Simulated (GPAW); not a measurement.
Some values are withheld and marked by numbers in brackets.

## Screening of a field by 1T-NbTe2 monolayer

The cell holds 3 atoms: 2 Te and 1 Nb. Cell: a = 3.647 Å, b = 3.647 Å, c = 17.719 Å, α = 90.0°, β = 90.0°, γ = 120.0°. Vacuum lies along c.

```yaml
method: GPAW, PAW setups; slab in vacuum (and 2 further levels or steps)
program: GPAW 26.7.0
settings_of_one_run: mode pw, cutoff 400 eV, PBE, k mesh (9, 9), fermi-dirac smearing, smearing width 0.05 eV, nbands 160, dipole on, probe 4.8 Å, vac 7 Å
cost: 9 runs, 9.4 min in all on 1 thread of Intel Xeon Platinum 8375C at 2.90GHz (Ice Lake), shared host (the runs of this entry)
notes: The cell holds an odd number of electrons, so without spin polarisation it must come out metallic and without a moment, whatever its true state. The layer’s cell and atoms come from the relaxation; spin-orbit coupling and temperature are left out.
work_function_both_faces: 4.61 eV
dipole_along_the_normal: -6.6e-4 e Å, near the numerical noise
induced_dipole_per_field: [1]
out_of_plane_polarisability_per_area_alpha_eps_0_a: 6.38 Å
```

**Question.** What are the withheld values?

[1] induced dipole per field (1T-NbTe2 monolayer): 0.406 e Å per V/Å. The field induces 0.406 e Å per V/Å, a polarisable thickness α/(ε0 A) of 6.38 Å beside 3.72 Å between the outermost nuclei. A perfect conductor would give the distance between its two image planes; a dielectric of thickness t gives t(1 - 1/ε).

[Logs are printed without paths, hosts, clocks, repeated set-up lines and the standing remarks that a program may print on its own settings, such as how far it seeks lower states.]

[Hosts, paths, dates, database ids (printed as entryN), source tags and the programs' standing remarks are cut or masked in the printed files.]
